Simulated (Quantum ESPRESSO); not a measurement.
# SnO2(110), rutile, stepped through the number of trilayers, part 3 of 12

Wanted: a table for SnO2(110), rutile against the number of trilayers, and what can be fitted to it.

Quantum ESPRESSO 7.5; plane-wave DFT, PBE, GBRV ultrasoft pseudopotentials.

So far. Step 2 (Relaxing cell and ions of the reference):  The last row is no step: it is a fresh SCF in the final cell with a new plane-wave basis, +20 meV from the row before.

## Step 4: Relaxing the ions, 2 trilayers

What the set-up leaves free in this member is relaxed.

System of this step: SnO2(110), rutile, 2 trilayers. The cell holds 12 atoms: 8 O and 4 Sn. Its edges and angles: a = 3.234 Å, b = 6.801 Å, c = 21.969 Å, α = 90.0°, β = 90.0°, γ = 90.0°. It derives from SnO2. Vacuum lies along c.

The input, m0.relax.in:

```
&control
  prefix = 'm0.relax'
  outdir = './out'
  pseudo_dir = './pseudo'
  nstep = 90
  forc_conv_thr = 6e-05
  calculation = 'relax'
  etot_conv_thr = 1e-07
/
&system
  ibrav = 0
  nat = 12
  ntyp = 2
  ecutwfc = 40
  ecutrho = 200
  occupations = 'fixed'
/
&electrons
  conv_thr = 1e-10
  mixing_beta = 0.4
  electron_maxstep = 120
/
&ions
/
ATOMIC_SPECIES
  O   15.9990  o_pbe_v1.2.uspp.F.UPF
  Sn  118.7100  sn_pbe_v1.4.uspp.F.UPF
CELL_PARAMETERS angstrom
  3.23390932600000 0.00000000000000 0.00000000000000
  0.00000000000000 6.80079986300000 0.00000000000000
  0.00000000000000 0.00000000000000 21.96918709345541
ATOMIC_POSITIONS crystal
  O   0.000000000000 0.500000000000 0.362554985095
  Sn  0.000000000000 0.000000000000 0.422609788905
  Sn  0.500000000000 0.500000000000 0.422609788905
  O   0.500000000000 0.806000000000 0.422609788905
  O   0.500000000000 0.194000000000 0.422609788905
  O   0.000000000000 0.500000000000 0.482664592715
  O   0.000000000000 0.000000000000 0.517335407285
  Sn  0.000000000000 0.500000000000 0.577390211095
  Sn  0.500000000000 0.000000000000 0.577390211095
  O   0.500000000000 0.306000000000 0.577390211095
  O   0.500000000000 0.694000000000 0.577390211095
  O   0.000000000000 0.000000000000 0.637445014905
K_POINTS automatic
  4 4 1 0 0 0
```

Started as:

```sh
$ OMP_NUM_THREADS=1 mpirun -n 8 pw.x -nk 1 -in m0.relax.in > m0.relax.out
```

Output:

```text
[banner, memory and clock lines left out]
Program PWSCF v.7.5 starts

          URL

     Message from routine setup:
     using ibrav=0 with symmetry is DISCOURAGED, use correct ibrav instead

     bravais-lattice index     =            0
     lattice parameter (alat)  =       6.1112  a.u.
     unit-cell volume          =    3260.6067 (a.u.)^3
     number of atoms/cell      =           12
     number of atomic types    =            2
     number of electrons       =       104.00
     number of Kohn-Sham states=           52
     kinetic-energy cutoff     =      40.0000  Ry
     charge density cutoff     =     200.0000  Ry
     scf convergence threshold =      1.0E-10
     mixing beta               =       0.4000
     number of iterations used =            8  plain     mixing
     energy convergence thresh.=      1.0E-07
     force convergence thresh. =      6.0E-05
     Exchange-correlation=  SLA  PW   PBX  PBC
                           (   1   4   3   4   0   0   0)
     nstep                     =           90

     celldm(1)=   6.111203  celldm(2)=   0.000000  celldm(3)=   0.000000
     celldm(4)=   0.000000  celldm(5)=   0.000000  celldm(6)=   0.000000

     crystal axes: (cart. coord. in units of alat)
               a(1) = (   1.000000   0.000000   0.000000 )
               a(2) = (   0.000000   2.102966   0.000000 )
               a(3) = (   0.000000   0.000000   6.793384 )

     reciprocal axes: (cart. coord. in units 2 pi/alat)
               b(1) = (  1.000000  0.000000  0.000000 )
               b(2) = (  0.000000  0.475519  0.000000 )
               b(3) = (  0.000000  0.000000  0.147202 )

     PseudoPot. # 1 for O  read from file:
     ./pseudo/o_pbe_v1.2.uspp.F.UPF
     Pseudo is Ultrasoft + core correction, Zval =  6.0
     Generated by new atomic code, or converted to UPF format
     Using radial grid of  737 points,  5 beta functions with:
                l(1) =   0
                l(2) =   0
                l(3) =   1
                l(4) =   1
                l(5) =   2
     Q(r) pseudized with  8 coefficients,  rinner =    0.900   0.900   0.900
                                                       0.900   0.900

     PseudoPot. # 2 for Sn read from file:
     ./pseudo/sn_pbe_v1.4.uspp.F.UPF
     Pseudo is Ultrasoft + core correction, Zval = 14.0
     Generated by new atomic code, or converted to UPF format
     Using radial grid of  891 points,  6 beta functions with:
                l(1) =   0
                l(2) =   0
                l(3) =   1
                l(4) =   1
                l(5) =   2
                l(6) =   2
     Q(r) pseudized with  8 coefficients,  rinner =    1.350   1.350   1.350
                                                       1.350   1.350

     atomic species   valence    mass     pseudopotential
     O                 6.00    15.99900     O ( 1.00)
     Sn               14.00   118.71000     Sn( 1.00)

      8 Sym. Ops., with inversion, found ( 4 have fractional translation)

   Cartesian axes

     site n.     atom                  positions (alat units)
         1        O      tau(   1) = (   0.0000000   1.0514828   2.4629751  )
         2        Sn     tau(   2) = (   0.0000000   0.0000000   2.8709505  )
         3        Sn     tau(   3) = (   0.5000000   1.0514828   2.8709505  )
         4        O      tau(   4) = (   0.5000000   1.6949902   2.8709505  )
         5        O      tau(   5) = (   0.5000000   0.4079753   2.8709505  )
         6        O      tau(   6) = (   0.0000000   1.0514828   3.2789258  )
         7        O      tau(   7) = (   0.0000000   0.0000000   3.5144580  )
         8        Sn     tau(   8) = (   0.0000000   1.0514828   3.9224333  )
         9        Sn     tau(   9) = (   0.5000000   0.0000000   3.9224333  )
        10        O      tau(  10) = (   0.5000000   0.6435075   3.9224333  )
        11        O      tau(  11) = (   0.5000000   1.4594581   3.9224333  )
        12        O      tau(  12) = (   0.0000000   0.0000000   4.3304086  )

     number of k points=     9
                       cart. coord. in units 2pi/alat
        k(    1) = (   0.0000000   0.0000000   0.0000000), wk =   0.1250000
        k(    2) = (   0.0000000   0.1188797   0.0000000), wk =   0.2500000
        k(    3) = (   0.0000000  -0.2377595   0.0000000), wk =   0.1250000
        k(    4) = (   0.2500000   0.0000000   0.0000000), wk =   0.2500000
        k(    5) = (   0.2500000   0.1188797   0.0000000), wk =   0.5000000
        k(    6) = (   0.2500000  -0.2377595   0.0000000), wk =   0.2500000
        k(    7) = (  -0.5000000   0.0000000   0.0000000), wk =   0.1250000
        k(    8) = (  -0.5000000   0.1188797   0.0000000), wk =   0.2500000
        k(    9) = (  -0.5000000  -0.2377595   0.0000000), wk =   0.1250000

     Dense  grid:   155673 G-vectors     FFT dimensions: (  27,  60, 192)

     Smooth grid:   111449 G-vectors     FFT dimensions: (  25,  54, 180)

     Initial potential from superposition of free atoms

     starting charge      99.9998, renormalised to     104.0000

     negative rho (up, down):  7.487E-04 0.000E+00
     Starting wfcs are   68 randomized atomic wfcs

     per-process dynamical memory:    38.6 Mb

     Self-consistent Calculation

     iteration #  1     ecut=    40.00 Ry     beta= 0.40
     Davidson diagonalization with overlap
     ethr =  1.00E-02,  avg # of iterations =  2.0

     negative rho (up, down):  2.733E-04 0.000E+00

     total energy              =    -894.42286793 Ry
     estimated scf accuracy    <       3.79518857 Ry

     iteration #  2     ecut=    40.00 Ry     beta= 0.40
     Davidson diagonalization with overlap
     ethr =  3.65E-03,  avg # of iterations =  3.4

     negative rho (up, down):  3.841E-04 0.000E+00

     total energy              =    -895.28496422 Ry
     estimated scf accuracy    <       0.41105677 Ry

     iteration #  3     ecut=    40.00 Ry     beta= 0.40
     Davidson diagonalization with overlap
     ethr =  3.95E-04,  avg # of iterations =  3.4

     negative rho (up, down):  5.683E-04 0.000E+00

     total energy              =    -895.32012952 Ry
     estimated scf accuracy    <       0.07157837 Ry

     iteration #  4     ecut=    40.00 Ry     beta= 0.40
     Davidson diagonalization with overlap
     ethr =  6.88E-05,  avg # of iterations =  3.4

     negative rho (up, down):  7.390E-04 0.000E+00

     total energy              =    -895.33183520 Ry
     estimated scf accuracy    <       0.00811968 Ry

     iteration #  5     ecut=    40.00 Ry     beta= 0.40
     Davidson diagonalization with overlap
     ethr =  7.81E-06,  avg # of iterations =  4.6

[...]
hartree contribution      =    3042.18687990 Ry
     xc contribution           =    -230.93188315 Ry
     ewald contribution        =    2305.34199782 Ry

     convergence has been achieved in  11 iterations

     negative rho (up, down):  8.775E-04 0.000E+00

     Forces acting on atoms (cartesian axes, Ry/au):

     atom    1 type  1   force =     0.00000000    0.00000000    0.00104640
     atom    2 type  2   force =     0.00000000    0.00000000    0.00351882
     atom    3 type  2   force =     0.00000000    0.00000000    0.00204639
     atom    4 type  1   force =     0.00000000   -0.00089321    0.00245767
     atom    5 type  1   force =     0.00000000    0.00089321    0.00245767
     atom    6 type  1   force =     0.00000000    0.00000000   -0.00885872
     atom    7 type  1   force =     0.00000000    0.00000000    0.00885872
     atom    8 type  2   force =     0.00000000    0.00000000   -0.00351882
     atom    9 type  2   force =     0.00000000    0.00000000   -0.00204639
     atom   10 type  1   force =     0.00000000   -0.00089321   -0.00245767
     atom   11 type  1   force =     0.00000000    0.00089321   -0.00245767
     atom   12 type  1   force =     0.00000000    0.00000000   -0.00104640

     Total force =     0.014820     Total SCF correction =     0.000010
     Energy error            =      3.6E-04 Ry
     Gradient error          =      8.9E-03 Ry/Bohr

     number of scf cycles    =  13
     number of bfgs steps    =  12

     energy             old  =    -895.4316217015 Ry
     energy             new  =    -895.4319786568 Ry

     CASE: energy            _new < energy            _old

     new trust radius        =       0.0266002940 bohr
     new conv_thr            =            1.0E-10 Ry

ATOMIC_POSITIONS (crystal)
O                0.0000000000        0.5000000000        0.3540551731
Sn               0.0000000000        0.0000000000        0.4325536288
Sn               0.5000000000        0.5000000000        0.4072766261
O                0.5000000000        0.8138393747        0.4151951010
O                0.5000000000        0.1861606253        0.4151951010
O                0.0000000000        0.5000000000        0.4764614212
O                0.0000000000        0.0000000000        0.5235385788
Sn               0.0000000000        0.5000000000        0.5674463712
Sn               0.5000000000        0.0000000000        0.5927233739
O                0.5000000000        0.3138393747        0.5848048990
O                0.5000000000        0.6861606253        0.5848048990
O                0.0000000000        0.0000000000        0.6459448269

     XML data file
     NEW-OLD atomic charge density approx. for the potential

     negative rho (up, down):  8.877E-04 0.000E+00

     per-process dynamical memory:    76.5 Mb

     Self-consistent Calculation

     iteration #  1     ecut=    40.00 Ry     beta= 0.40
     Davidson diagonalization with overlap
     ethr =  1.00E-06,  avg # of iterations =  7.9

     negative rho (up, down):  8.780E-04 0.000E+00

     total energy              =    -895.43238808 Ry
     estimated scf accuracy    <       0.00040172 Ry

     iteration #  2     ecut=    40.00 Ry     beta= 0.40
     Davidson diagonalization with overlap
     ethr =  3.86E-07,  avg # of iterations =  5.2

     negative rho (up, down):  8.750E-04 0.000E+00

     total energy              =    -895.43243684 Ry
     estimated scf accuracy    <       0.00014553 Ry

     iteration #  3     ecut=    40.00 Ry     beta= 0.40
     Davidson diagonalization with overlap
     ethr =  1.40E-07,  avg # of iterations =  4.9

     negative rho (up, down):  8.737E-04 0.000E+00

     total energy              =    -895.43246021 Ry
     estimated scf accuracy    <       0.00003300 Ry

     iteration #  4     ecut=    40.00 Ry     beta= 0.40
     Davidson diagonalization with overlap
     ethr =  3.17E-08,  avg # of iterations =  2.8

     negative rho (up, down):  8.739E-04 0.000E+00

     total energy              =    -895.43246394 Ry
     estimated scf accuracy    <       0.00000525 Ry

     iteration #  5     ecut=    40.00 Ry     beta= 0.40
     Davidson diagonalization with overlap
     ethr =  5.05E-09,  avg # of iterations =  6.2

     negative rho (up, down):  8.732E-04 0.000E+00

     total energy              =    -895.43246571 Ry
     estimated scf accuracy    <       0.00000162 Ry

     iteration #  6     ecut=    40.00 Ry     beta= 0.40
     Davidson diagonalization with overlap
     ethr =  1.55E-09,  avg # of iterations =  5.6

     negative rho (up, down):  8.727E-04 0.000E+00

     total energy              =    -895.43246625 Ry
     estimated scf accuracy    <       0.00000062 Ry

     iteration #  7     ecut=    40.00 Ry     beta= 0.40
     Davidson diagonalization with overlap
     ethr =  6.00E-10,  avg # of iterations =  3.2

     negative rho (up, down):  8.724E-04 0.000E+00

     total energy              =    -895.43246622 Ry
     estimated scf accuracy    <       0.00000019 Ry

     iteration #  8     ecut=    40.00 Ry     beta= 0.40
     Davidson diagonalization with overlap
     ethr =  1.86E-10,  avg # of iterations =  6.2

     negative rho (up, down):  8.723E-04 0.000E+00

     total energy              =    -895.43246629 Ry
     estimated scf accuracy    <       0.00000008 Ry

     iteration #  9     ecut=    40.00 Ry     beta= 0.40
     Davidson diagonalization with overlap
     ethr =  7.63E-11,  avg # of iterations =  3.7

     negative rho (up, down):  8.723E-04 0.000E+00

     total energy              =    -895.43246630 Ry
     estimated scf accuracy    <       0.00000001 Ry

     iteration # 10     ecut=    40.00 Ry     beta= 0.40
     Davidson diagonalization with overlap
     ethr =  1.25E-11,  avg # of iterations =  6.6

     negative rho (up, down):  8.723E-04 0.000E+00

     total energy              =    -895.43246630 Ry
     estimated scf accuracy    <          4.6E-09 Ry

     iteration # 11     ecut=    40.00 Ry     beta= 0.40
     Davidson diagonalization with overlap
     ethr =  4.45E-12,  avg # of iterations =  4.8

     negative rho (up, down):  8.723E-04 0.000E+00

     total energy              =    -895.43246630 Ry
     estimated scf accuracy    <          1.2E-10 Ry

     iteration # 12     ecut=    40.00 Ry     beta= 0.40
     Davidson diagonalization with overlap
     ethr =  1.19E-13,  avg # of iterations =  8.9

     negative rho (up, down):  8.723E-04 0.000E+00

     total energy              =    -895.43246630 Ry
     estimated scf accuracy    <          4.3E-10 Ry

     iteration # 13     ecut=    40.00 Ry     beta= 0.40
     Davidson diagonalization with overlap
     ethr =  1.19E-13,  avg # of iterations =  6.3

     negative rho (up, down):  8.723E-04 0.000E+00

     End of self-consistent calculation

          k = 0.0000 0.0000 0.0000 ( 13919 PWs)   bands (ev):

   -23.7402 -23.7295 -23.1685 -23.1554 -23.1250 -23.1223 -23.1096 -23.1089
   -23.0111 -23.0107 -22.8564 -22.7704 -22.3033 -22.2883 -22.2477 -22.2476
   -22.2154 -22.2133 -22.0957 -22.0956 -20.8170 -20.1460 -19.5849 -19.5532
   -19.2570 -18.5930 -18.1311 -18.0527  -9.8001  -8.4957  -7.8920  -6.1624
    -6.0226  -6.0053  -5.8873  -5.7573  -5.2842  -4.8820  -4.7304  -4.6322
    -4.3250  -4.1357  -4.1204  -4.0487  -3.7946  -3.3143  -3.1999  -3.1812
    -3.1258  -3.0174  -2.6601  -2.4710

          k = 0.0000 0.1189 0.0000 ( 13892 PWs)   bands (ev):

   -23.7253 -23.7171 -23.1672 -23.1572 -23.1322 -23.1295 -23.1090 -23.1085
   -23.0111 -23.0108 -22.8462 -22.7858 -22.3004 -22.2895 -22.2477 -22.2476
   -22.2150 -22.2134 -22.0963 -22.0963 -20.7495 -20.2360 -19.8316 -19.6556
   -18.9361 -18.6081 -18.0529 -18.0252  -9.6456  -8.5519  -8.1220  -6.9076
    -5.9157  -5.8524  -5.7103  -5.6811  -5.1367  -4.8106  -4.6853  -4.5987
    -4.5854  -4.0031  -3.9576  -3.9502  -3.9216  -3.3981  -3.1833  -3.1750
    -3.1315  -2.9948  -2.6956  -2.5615

          k = 0.0000-0.2378 0.0000 ( 13922 PWs)   bands (ev):

   -23.7070 -23.7070 -23.1628 -23.1628 -23.1381 -23.1381 -23.1083 -23.1083
   -23.0110 -23.0110 -22.8186 -22.8186 -22.2941 -22.2941 -22.247
```

The job ended after 10 min (8 MPI ranks of Arm Neoverse V2, shared host; peak memory 1.3 GiB).

Step by step:

```
step  energy less that of the first step (eV)  largest force (eV/Å)
   1                                   0.0000                2.7152
   2                                  -0.5688                1.2910
   3                                  -0.8244                1.2374
   4                                  -0.9370                1.0145
   5                                  -1.0374                0.7882
   6                                  -1.1525                0.7993
   7                                  -1.2361                0.6596
   8                                  -1.2724                0.4796
   9                                  -1.3077                0.2661
  10                                  -1.3272                0.1417
  11                                  -1.3305                0.1426
  12                                  -1.3339                0.1556
  13                                  -1.3388                0.2278
  14                                  -1.3454                0.2818
  15                                  -1.3534                0.2875
  16                                  -1.3586                0.1867
  17                                  -1.3600                0.0807
  18                                  -1.3604                0.0063
  19                                  -1.3604                0.0026
  20                                  -1.3604                0.0009
```

The atoms that moved most (Å):

```
atom     dx     dy      dz  length
 Sn9  0.000  0.000   0.359   0.359
 Sn3  0.000  0.000  -0.359   0.359
 Sn8  0.000  0.000  -0.261   0.261
 Sn2  0.000  0.000   0.261   0.261
 O12  0.000  0.000   0.211   0.211
  O1  0.000  0.000  -0.211   0.211
  O6  0.000  0.000  -0.182   0.182
  O7  0.000  0.000   0.182   0.182
```

The relaxation lowers the energy by 113 meV an atom.

Read from the output:

```
free energy                    : -12182.9944 eV
valence top, on the run's zero : -2.500 eV
```

[end of part 3 of 12]

[Logs are printed without paths, hosts, clocks, repeated set-up lines and the standing remarks that a program may print on its own settings, such as how far it seeks lower states.]

[Hosts, paths, dates, database ids (printed as entryN), source tags and the programs' standing remarks are cut or masked in the printed files.]

[Maps of the electrostatic potential energy from the unnamed code leave out the sawtooth potential of an applied field or a dipole correction, so their vacuum need not be flat; planar profiles and work functions include it.]
